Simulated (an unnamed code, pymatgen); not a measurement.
# BeCd₃: Debye–Waller damping

Space group P6_3/mmc (no. 194), a = 5.6880 Å, c = 5.3211 Å.

```
site  atom       x       y    z
  6h    Cd  0.1684  0.3369  1/4
  2d    Be     1/3     2/3  3/4
```

A made-up structure: cell and coordinates come from a r2SCAN relaxation of a made-up starting structure.

These are simulated lines (pymatgen; kinematic powder X-ray diffraction, neutral independent atoms without anomalous dispersion, Lorentz-polarisation factor of an unpolarised beam without monochromator).

Radiation: Co Kα (mean) X-rays, λ = 1.79026 Å; lines of intensity 0.1 or more, those present in all columns. Columns: (0) no thermal factor; (1) isotropic B of 1.27 Å² (Cd) and 1.81 Å² (Be); (2) isotropic B of 2.54 Å² (Cd) and 3.62 Å² (Be); (3) larger B, to be found. The cell is held.

| 2θ (°) | hkl | s² (Å⁻²) | I (0) | I (1) | I (2) | I (3) |
| --- | --- | --- | --- | --- | --- | --- |
| 20.94 | 100 | 0.0103 | 10.8 | 11.9 | 13.2 | 16.2 |
| 28.67 | 101 | 0.0191 | 38.6 | 41.9 | 45.4 | 53.4 |
| 36.69 | 110 | 0.0309 | 13.0 | 13.7 | 14.4 | 15.9 |
| 39.32 | 002 | 0.0353 | 37.5 | 39.0 | 40.5 | 43.6 |
| 42.62 | 200 | 0.0412 | 22.4 | 22.9 | 23.4 | 24.5 |
| 44.96 | 102 | 0.0456 | 3.1 | 3.2 | 3.2 | 3.3 |
| 47.22 | 201 | 0.0500 | 100.0 | 100.0 | 100.0 | 100.0 |
| 54.87 | 112 | 0.0662 | 8.2 | 7.9 | 7.7 | 7.1 |
| 57.47 | 210 | 0.0721 | 2.4 | 2.3 | 2.2 | 2.0 |
| 59.37 | 202 | 0.0765 | 16.7 | 15.6 | 14.6 | 12.7 |
| 61.24 | 211 | 0.0809 | 7.9 | 7.3 | 6.8 | 5.9 |
| 64.88 | 103 | 0.0898 | 3.9 | 3.6 | 3.2 | 2.7 |
| 66.07 | 300 | 0.0927 | 2.3 | 2.1 | 1.9 | 1.6 |
| 71.86 | 212 | 0.1074 | 2.5 | 2.1 | 1.9 | 1.4 |
| 76.91 | 203 | 0.1207 | 23.5 | 19.6 | 16.4 | 11.4 |
| 78.02 | 220 | 0.1236 | 15.1 | 12.5 | 10.3 | 7.1 |
| 79.67 | 302 | 0.1280 | 2.8 | 2.3 | 1.9 | 1.3 |
| 81.87 | 310 | 0.1339 | 0.5 | 0.4 | 0.4 | 0.2 |
| 84.58 | 004 | 0.1413 | 4.2 | 3.3 | 2.6 | 1.6 |
| 85.13 | 311 | 0.1428 | 3.7 | 3.0 | 2.4 | 1.5 |
| 88.37 | 104 | 0.1516 | 0.5 | 0.4 | 0.3 | 0.2 |
| 88.38 | 213 | 0.1516 | 3.0 | 2.3 | 1.8 | 1.1 |
| 91.08 | 222 | 0.1590 | 21.7 | 16.4 | 12.4 | 7.1 |
| 93.25 | 400 | 0.1648 | 2.6 | 1.9 | 1.5 | 0.8 |
| 94.87 | 312 | 0.1693 | 0.8 | 0.6 | 0.5 | 0.3 |
| 95.95 | 114 | 0.1722 | 1.9 | 1.4 | 1.1 | 0.6 |
| 96.50 | 401 | 0.1737 | 15.1 | 11.0 | 8.0 | 4.3 |
| 99.77 | 204 | 0.1825 | 4.9 | 3.5 | 2.5 | 1.3 |

**Question.** What mean B follows from the first and last columns?

ln(I/I₀) falls as −2B s², with s = sin θ/λ. The slope over the lines that keep I > 1.5 is -10.26 Å², so B ≈ 5.13 Å². The last column used isotropic B of 5.08 Å² (Cd) and 7.24 Å² (Be); the stronger scatterers weigh most. In terms of ⟨u²⟩ = B/8π², that is 0.0650 Å².

Measured cost of this study's runs, whether or not they are used above (BeCd3), all on 4 threads of AMD EPYC 9B45 (Zen 5), shared host:

| program | run | level | atoms | k-mesh | cutoff | runs | wall time |
| --- | --- | --- | --- | --- | --- | --- | --- |
| pymatgen | X-ray powder pattern | – | – | – | – | 4 | 0.81 to 0.82 s each |
| unnamed code | cell relaxation | r2SCAN | 8 | 5×5×6 | 500 eV | 1 | 23 s |

[Logs are printed without paths, hosts, clocks, repeated set-up lines and the standing remarks that a program may print on its own settings, such as how far it seeks lower states.]

[A formula made up here can match a known compound.]
